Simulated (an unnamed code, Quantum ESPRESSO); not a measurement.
# hBN, 2 layers, AB stacking against a metal electrode, part 2 of 5

Aim: potential against charge for hBN, 2 layers, AB stacking facing a metal electrode, and the capacitance that follows.

Quantum ESPRESSO 7.5; plane-wave DFT, PBE, GBRV ultrasoft pseudopotentials; geometry by the unnamed code with PAW datasets.

So far: Set-up; Relaxation with the unnamed code.

## (3) SCF with pw.x: charge -0.0164 e a cell

ESM with bc3 puts vacuum below and a metal electrode at the cell's upper end, z = c/2, which holds the counter charge and sets the zero of potential. tot_charge counts missing electrons, so a negative value adds electrons. The energies and forces that the log prints for charged cells are not used here.

Level of this step: plane-wave DFT, PBE, GBRV ultrasoft pseudopotentials (Quantum ESPRESSO 7.5).

q0.in

```
&control
  prefix = 'q0'
  outdir = './out'
  pseudo_dir = './pseudo'
  calculation = 'scf'
  tprnfor = .true.
/
&system
  ibrav = 0
  nat = 4
  ntyp = 2
  ecutwfc = 40
  ecutrho = 200
  occupations = 'smearing'
  smearing = 'fd'
  degauss = 0.004
  assume_isolated = 'esm'
  esm_bc = 'bc3'
  tot_charge = -0.0164
/
&electrons
  conv_thr = 1e-08
  mixing_beta = 0.4
  electron_maxstep = 120
  mixing_mode = 'local-TF'
/
ATOMIC_SPECIES
  N   14.0070  n_pbe_v1.2.uspp.F.UPF
  B   10.8100  b_pbe_v1.4.uspp.F.UPF
CELL_PARAMETERS angstrom
  2.50756605544801 -0.00000000000000 -0.00000000000000
  -1.25378302772401 2.17161590568552 0.00000000000000
  -0.00000000000000 0.00000000000000 19.30000000000000
ATOMIC_POSITIONS crystal
  N   0.666666666667 0.333333333333 0.016913372972
  B   0.333333333333 0.666666666667 0.016977086828
  N   0.000000000000 -0.000000000000 0.190340513039
  B   0.666666666667 0.333333333333 0.190231777340
K_POINTS automatic
  36 36 1 0 0 0
```

Launch:

```sh
OMP_NUM_THREADS=1 mpirun -n 4 pw.x -nk 4 -in q0.in > q0.out
```

What it wrote:

```text
Program PWSCF v.7.5 starts
[citation notice left out]

     Parallel version (MPI & OpenMP), running on       4 processor cores
     Number of MPI processes:                 4
     Threads/MPI process:                     1

     MPI processes distributed on     1 nodes
[...]
Current dimensions of program PWSCF are:
     Max number of different atomic species (ntypx) = 10
     Max number of k-points (npk) =  40000
     Max angular momentum in pseudopotentials (lmaxx) =  4
     Message from routine setup:
     using ibrav=0 with symmetry is DISCOURAGED, use correct ibrav instead

     K-points division:     npool     =       4
     Subspace diagonalization in iterative solution of the eigenvalue problem:
     a serial algorithm will be used

     G-vector sticks info
     --------------------
     sticks:   dense  smooth     PW     G-vecs:    dense   smooth      PW
     Sum         313     253     85                34041    24375    4547

     Using Slab Decomposition

     bravais-lattice index     =            0
     lattice parameter (alat)  =       4.7386  a.u.
     unit-cell volume          =     709.2336 (a.u.)^3
     number of atoms/cell      =            4
     number of atomic types    =            2
     number of electrons       =        16.02
     number of Kohn-Sham states=           12
     kinetic-energy cutoff     =      40.0000  Ry
     charge density cutoff     =     200.0000  Ry
     scf convergence threshold =      1.0E-08
     mixing beta               =       0.4000
     number of iterations used =            8  local-TF  mixing
     Exchange-correlation=  SLA  PW   PBX  PBC
                           (   1   4   3   4   0   0   0)

     Effective Screening Medium Method
     =================================
     Boundary Conditions: Vacuum-Slab-Metal
     total charge in unit cell        =  -0.0164
     grid points for fit at edges     =        4

     celldm(1)=   4.738613  celldm(2)=   0.000000  celldm(3)=   0.000000
     celldm(4)=   0.000000  celldm(5)=   0.000000  celldm(6)=   0.000000

     crystal axes: (cart. coord. in units of alat)
               a(1) = (   1.000000  -0.000000  -0.000000 )
               a(2) = (  -0.500000   0.866025   0.000000 )
               a(3) = (  -0.000000   0.000000   7.696707 )

     reciprocal axes: (cart. coord. in units 2 pi/alat)
               b(1) = (  1.000000  0.577350  0.000000 )
               b(2) = (  0.000000  1.154701  0.000000 )
               b(3) = (  0.000000  0.000000  0.129926 )

     PseudoPot. # 1 for N  read from file:
     ./pseudo/n_pbe_v1.2.uspp.F.UPF
     Pseudo is Ultrasoft + core correction, Zval =  5.0
     Generated by new atomic code, or converted to UPF format
     Using radial grid of  729 points,  4 beta functions with:
                l(1) =   0
                l(2) =   0
                l(3) =   1
                l(4) =   1
     Q(r) pseudized with  8 coefficients,  rinner =    0.900   0.900   0.900

     PseudoPot. # 2 for B  read from file:
     ./pseudo/b_pbe_v1.4.uspp.F.UPF
     Pseudo is Ultrasoft + core correction, Zval =  3.0
     Generated by new atomic code, or converted to UPF format
     Using radial grid of  781 points,  4 beta functions with:
                l(1) =   0
                l(2) =   0
                l(3) =   1
                l(4) =   1
     Q(r) pseudized with  8 coefficients,  rinner =    1.100   1.100   1.100

     atomic species   valence    mass     pseudopotential
     N                 5.00    14.00700     N ( 1.00)
     B                 3.00    10.81000     B ( 1.00)

      6 Sym. Ops. (no inversion) found

   Cartesian axes

     site n.     atom                  positions (alat units)
         1        N      tau(   1) = (   0.5000000   0.2886751   0.1301773  )
         2        B      tau(   2) = (  -0.0000000   0.5773503   0.1306677  )
         3        N      tau(   3) = (   0.0000000   0.0000000   1.4649951  )
         4        B      tau(   4) = (   0.5000000   0.2886751   1.4641582  )

     number of k points=   127  Fermi-Dirac smearing, width (Ry)=  0.0040

     Number of k-points >= 100: set verbosity='high' to print them.

     Dense  grid:    34041 G-vectors     FFT dimensions: (  24,  24, 180)

     Smooth grid:    24375 G-vectors     FFT dimensions: (  20,  20, 150)

     Initial potential from superposition of free atoms

     starting charge      15.9994, renormalised to      16.0164

     negative rho (up, down):  3.682E-05 0.000E+00
     Starting wfcs are   16 randomized atomic wfcs

     Self-consistent Calculation

     iteration #  1     ecut=    40.00 Ry     beta= 0.40
     Davidson diagonalization with overlap
     ethr =  1.00E-02,  avg # of iterations =  4.6

     total energy              =     -53.43831080 Ry
     estimated scf accuracy    <       0.58757229 Ry

     iteration #  2     ecut=    40.00 Ry     beta= 0.40
[...]
total energy              =     -53.34588567 Ry
     estimated scf accuracy    <       0.26187080 Ry

     iteration #  3     ecut=    40.00 Ry     beta= 0.40
[...]
total energy              =     -53.41872349 Ry
     estimated scf accuracy    <       0.03679252 Ry

     iteration #  4     ecut=    40.00 Ry     beta= 0.40
[...]
c_bands:  3 eigenvalues not converged
     c_bands:  1 eigenvalues not converged
     c_bands:  2 eigenvalues not converged
     c_bands:  2 eigenvalues not converged
     c_bands:  4 eigenvalues not converged
     c_bands:  3 eigenvalues not converged
     c_bands:  2 eigenvalues not converged
     c_bands:  3 eigenvalues not converged
     c_bands:  2 eigenvalues not converged
     c_bands:  2 eigenvalues not converged
     c_bands:  1 eigenvalues not converged
     c_bands:  2 eigenvalues not converged
     c_bands:  2 eigenvalues not converged
     c_bands:  4 eigenvalues not converged
     c_bands:  4 eigenvalues not converged
     c_bands:  2 eigenvalues not converged
     c_bands:  2 eigenvalues not converged
     c_bands:  1 eigenvalues not converged
[...]
total energy              =     -53.45672598 Ry
     estimated scf accuracy    <       0.03609296 Ry

     iteration #  5     ecut=    40.00 Ry     beta= 0.40
[...]
iteration #  9     ecut=    40.00 Ry     beta= 0.40
[...]
c_bands:  2 eigenvalues not converged
     c_bands:  3 eigenvalues not converged
     c_bands:  1 eigenvalues not converged
     c_bands:  4 eigenvalues not converged
     c_bands:  4 eigenvalues not converged
     c_bands:  1 eigenvalues not converged
     c_bands:  4 eigenvalues not converged
     c_bands:  1 eigenvalues not converged
     c_bands:  1 eigenvalues not converged
     c_bands:  1 eigenvalues not converged
     c_bands:  4 eigenvalues not converged
     c_bands:  3 eigenvalues not converged
     c_bands:  4 eigenvalues not converged
     c_bands:  4 eigenvalues not converged
     c_bands:  4 eigenvalues not converged
     c_bands:  3 eigenvalues not converged
     c_bands:  1 eigenvalues not converged
[...]
negative rho (up, down):  1.660E-03 0.000E+00

[...]
total energy              =     -53.44739955 Ry
     estimated scf accuracy    <       0.01653596 Ry

     iteration # 10     ecut=    40.00 Ry     beta= 0.40
[...]
c_bands:  2 eigenvalues not converged
     c_bands:  1 eigenvalues not converged
     c_bands:  1 eigenvalues not converged
     c_bands:  1 eigenvalues not converged
     c_bands:  1 eigenvalues not converged
     c_bands:  2 eigenvalues not converged
[...]
negative rho (up, down):  1.193E-04 0.000E+00

[...]
total energy              =     -53.44140653 Ry
     estimated scf accuracy    <       0.01201049 Ry

     iteration # 11     ecut=    40.00 Ry     beta= 0.40
[...]
c_bands:  2 eigenvalues not converged
     c_bands:  2 eigenvalues not converged
     c_bands:  2 eigenvalues not converged
     c_bands:  2 eigenvalues not converged
     c_bands:  2 eigenvalues not converged
     c_bands:  1 eigenvalues not converged
     c_bands:  2 eigenvalues not converged
     c_bands:  3 eigenvalues not converged
     c_bands:  2 eigenvalues not converged
     c_bands:  1 eigenvalues not converged
     c_bands:  2 eigenvalues not converged
     c_bands:  2 eigenvalues not converged
     c_bands:  1 eigenvalues not converged
     c_bands:  1 eigenvalues not converged
[...]
total energy              =     -53.44567927 Ry
     estimated scf accuracy    <       0.00200112 Ry

     iteration # 12     ecut=    40.00 Ry     beta= 0.40
[...]
c_bands:  1 eigenvalues not converged
     c_bands:  1 eigenvalues not converged
     c_bands:  2 eigenvalues not converged
     c_bands:  1 eigenvalues not converged
     c_bands:  1 eigenvalues not converged
     c_bands:  1 eigenvalues not converged
     c_bands:  1 eigenvalues not converged
     c_bands:  1 eigenvalues not converged
     c_bands:  2 eigenvalues not converged
     c_bands:  1 eigenvalues not converged
     c_bands:  2 eigenvalues not converged
     c_bands:  1 eigenvalues not converged
     c_bands:  1 eigenvalues not converged
     c_bands:  1 eigenvalues not converged
     c_bands:  1 eigenvalues not converged
     c_bands:  2 eigenvalues not converged
     c_bands:  1 eigenvalues not converged
     c_bands:  1 eigenvalues not converged
     c_bands:  1 eigenvalues not converged
     c_bands:  2 eigenvalues not converged
     c_bands:  1 eigenvalues not converged
     c_bands:  3 eigenvalues not converged
     c_bands:  1 eigenvalues not converged
     c_bands:  1 eigenvalues not converged
     c_bands:  1 eigenvalues not converged
     c_bands:  1 eigenvalues not converged
[...]
total energy              =     -53.44674876 Ry
     estimated scf accuracy    <       0.00045957 Ry

[... 28 further iterations ...]
     iteration # 41     ecut=    40.00 Ry     beta= 0.40
[...]
negative rho (up, down):  5.995E-05 0.000E+00

[...]
total energy              =     -53.44891957 Ry
     estimated scf accuracy    <       0.00000037 Ry

     iteration # 42     ecut=    40.00 Ry     beta= 0.40
[...]
negative rho (up, down):  5.929E-05 0.000E+00

[...]
total energy              =     -53.44891225 Ry
     estimated scf accuracy    <       0.00000016 Ry

     iteration # 43     ecut=    40.00 Ry     beta= 0.40
[...]
c_bands:  1 eigenvalues not converged
[...]
negative rho (up, down):  5.963E-05 0.000E+00

[...]
total energy              =     -53.44893655 Ry
     estimated scf accuracy    <       0.00000021 Ry

     iteration # 44     ecut=    40.00 Ry     beta= 0.40
[...]
negative rho (up, down):  5.974E-05 0.000E+00

[...]
total energy              =     -53.44893044 Ry
     estimated scf accuracy    <       0.00000006 Ry

     iteration # 45     ecut=    40.00 Ry     beta= 0.40
[...]
negative rho (up, down):  6.194E-05 0.000E+00

[...]
total energy              =     -53.44893251 Ry
     estimated scf accuracy    <       0.00000003 Ry

     iteration # 46     ecut=    40.00 Ry     beta= 0.40
[...]
negative rho (up, down):  6.384E-05 0.000E+00

[...]
total energy              =     -53.44893766 Ry
     estimated scf accuracy    <       0.00000001 Ry

     iteration # 47     ecut=    40.00 Ry     beta= 0.40
[...]
negative rho (up, down):  6.401E-05 0.000E+00

[...]
total energy              =     -53.44893751 Ry
     estimated scf accuracy    <       0.00000003 Ry

     iteration # 48     ecut=    40.00 Ry     beta= 0.40
[...]
negative rho (up, down):  6.427E-05 0.000E+00

[...]
total energy              =     -53.44893630 Ry
     estimated scf accuracy    <       0.00000002 Ry

     iteration # 49     ecut=    40.00 Ry     beta= 0.40
[...]
negative rho (up, down):  6.489E-05 0.000E+00

[...]
total energy              =     -53.44893570 Ry
     estimated scf accuracy    <       0.00000001 Ry

     iteration # 50     ecut=    40.00 Ry     beta= 0.40
[...]
negative rho (up, down):  6.542E-05 0.000E+00

[...]
End of self-consistent calculation

     Number of k-points >= 100: set verbosity='high' to print the bands.

     the Fermi energy is    -0.2449 ev

!    total energy              =     -53.44893750 Ry
     estimated scf accuracy    <          4.0E-09 Ry
     smearing contrib. (-TS)   =      -0.00011560 Ry
     internal energy E=F+TS    =     -53.44882191 Ry

     The total energy is F=E-TS. E is the sum of the following terms:
     one-electron contribution =   -4179.10579248 Ry
     hartree contribution      =    2092.50894750 Ry
     xc contribution           =     -16.94912416 Ry
     ewald contribution        =    2050.09714723 Ry

     convergence has been achieved in  50 iterations

     negative rho (up, down):  6.542E-05 0.000E+00

     Forces acting on atoms (cartesian axes, Ry/au):

     atom    1 type  1   force =     0.00000000    0.00000000   -0.00137582
     atom    2 type  2   force =     0.00000000    0.00000000   -0.00304776
     atom    3 type  1   force =     0.00000000    0.00000000    0.00127461
     atom    4 type  2   force =     0.00000000    0.00000000    0.00128906

     Total force =     0.003804     Total SCF correction =     0.000224

[...]
=------------------------------------------------------------------------------=
   JOB DONE.
=------------------------------------------------------------------------------=
[...]
```

Hardware: 4 MPI ranks of Arm Neoverse V2, shared host.

The run finished, but its numbers are not taken as the system's. The fault: added electrons spill across the gap towards the electrode.

## (4) Ground state: charge -0.0082 e a cell

The charge is stepped; where the run before has converged, its density is the start.

q1.in, as its differences from the input of step 3:

```diff
@@ -1,3 +1,3 @@
 &control
-  prefix = 'q0'
+  prefix = 'q1'
   outdir = './out'
@@ -18,3 +18,3 @@
   esm_bc = 'bc3'
-  tot_charge = -0.0164
+  tot_charge = -0.0082
 /
@@ -25,2 +25,3 @@
   mixing_mode = 'local-TF'
+  startingpot = 'file'
 /
```

Launch:

```sh
cp -r out/q0.save out/q1.save
OMP_NUM_THREADS=1 mpirun -n 4 pw.x -nk 4 -in q1.in > q1.out
```

What it wrote:

```text
[banner, memory and clock lines left out]
Program PWSCF v.7.5 starts
[...]
Message from routine setup:
[...]
number of electrons       =        16.01
     number of Kohn-Sham states=           12
     kinetic-energy cutoff     =      40.0000  Ry
     charge density cutoff     =     200.0000  Ry
[...]
number of k points=   127  Fermi-Dirac smearing, width (Ry)=  0.0040
[...]
Dense  grid:    34041 G-vectors     FFT dimensions: (  24,  24, 180)
[...]
The initial density is read from file :
[...]
negative rho (up, down):  6.538E-05 0.000E+00
     Starting wfcs are   16 randomized atomic wfcs
[...]
negative rho (up, down):  5.014E-05 0.000E+00
[...]
estimated scf accuracy    <       0.00197243 Ry
[...]
negative rho (up, down):  2.400E-05 0.000E+00
[...]
estimated scf accuracy    <       0.00160379 Ry
[...]
negative rho (up, down):  1.400E-05 0.000E+00
[...]
estimated scf accuracy    <       0.00025044 Ry
[...]
negative rho (up, down):  8.458E-06 0.000E+00
[...]
estimated scf accuracy    <       0.00044221 Ry
[...]
negative rho (up, down):  2.720E-06 0.000E+00
[...]
estimated scf accuracy    <       0.00032546 Ry
[...]
negative rho (up, down):  3.490E-06 0.000E+00
[...]
estimated scf accuracy    <       0.00002529 Ry
[...]
negative rho (up, down):  1.818E-06 0.000E+00
[...]
estimated scf accuracy    <       0.00006951 Ry
[...]
negative rho (up, down):  2.516E-06 0.000E+00
[...]
estimated scf accuracy    <       0.00000846 Ry
[...]
negative rho (up, down):  3.217E-06 0.000E+00
[...]
estimated scf accuracy    <       0.00003881 Ry
[...]
negative rho (up, down):  4.818E-05 0.000E+00
[...]
estimated scf accuracy    <       0.00004324 Ry
[...]
negative rho (up, down):  4.699E-05 0.000E+00
[...]
estimated scf accuracy    <       0.00001352 Ry
[...]
negative rho (up, down):  5.694E-05 0.000E+00
[...]
estimated scf accuracy    <       0.00000691 Ry
[...]
negative rho (up, down):  1.055E-04 0.000E+00
[...]
estimated scf accuracy    <       0.00000392 Ry
[...]
negative rho (up, down):  1.292E-04 0.000E+00
[...]
estimated scf accuracy    <       0.00000171 Ry
[...]
negative rho (up, down):  1.168E-04 0.000E+00
[...]
estimated scf accuracy    <       0.00000115 Ry
[...]
negative rho (up, down):  8.657E-05 0.000E+00
[...]
estimated scf accuracy    <       0.00000130 Ry
[...]
negative rho (up, down):  8.807E-05 0.000E+00
[...]
estimated scf accuracy    <       0.00000022 Ry
[...]
negative rho (up, down):  7.951E-05 0.000E+00
[...]
estimated scf accuracy    <       0.00000029 Ry
[...]
negative rho (up, down):  7.573E-05 0.000E+00
[...]
estimated scf accuracy    <       0.00000009 Ry
[...]
negative rho (up, down):  7.310E-05 0.000E+00
[...]
the Fermi energy is    -0.5248 ev
!    total energy              =     -53.44426930 Ry
     estimated scf accuracy    <          5.1E-09 Ry
     smearing contrib. (-TS)   =      -0.00011123 Ry
     internal energy E=F+TS    =     -53.44415807 Ry
[...]
one-electron contribution =   -4178.52449032 Ry
     hartree contribution      =    2091.93216296 Ry
     xc contribution           =     -16.94897795 Ry
     ewald contribution        =    2050.09714723 Ry
     convergence has been achieved in  20 iterations
     negative rho (up, down):  7.310E-05 0.000E+00
[...]
Total force =     0.003771     Total SCF correction =     0.000136
[...]
```

Hardware: 4 MPI ranks.

The run finished, but its numbers are not taken as the system's. The fault: added electrons spill across the gap towards the electrode.

[end of part 2 of 5]

[Logs are printed without paths, hosts, clocks, repeated set-up lines and the standing remarks that a program may print on its own settings, such as how far it seeks lower states.]

[Hosts, paths, dates, database ids (printed as entryN), source tags and the programs' standing remarks are cut or masked in the printed files.]

[Maps of the electrostatic potential energy from the unnamed code leave out the sawtooth potential of an applied field or a dipole correction, so their vacuum need not be flat; planar profiles and work functions include it.]
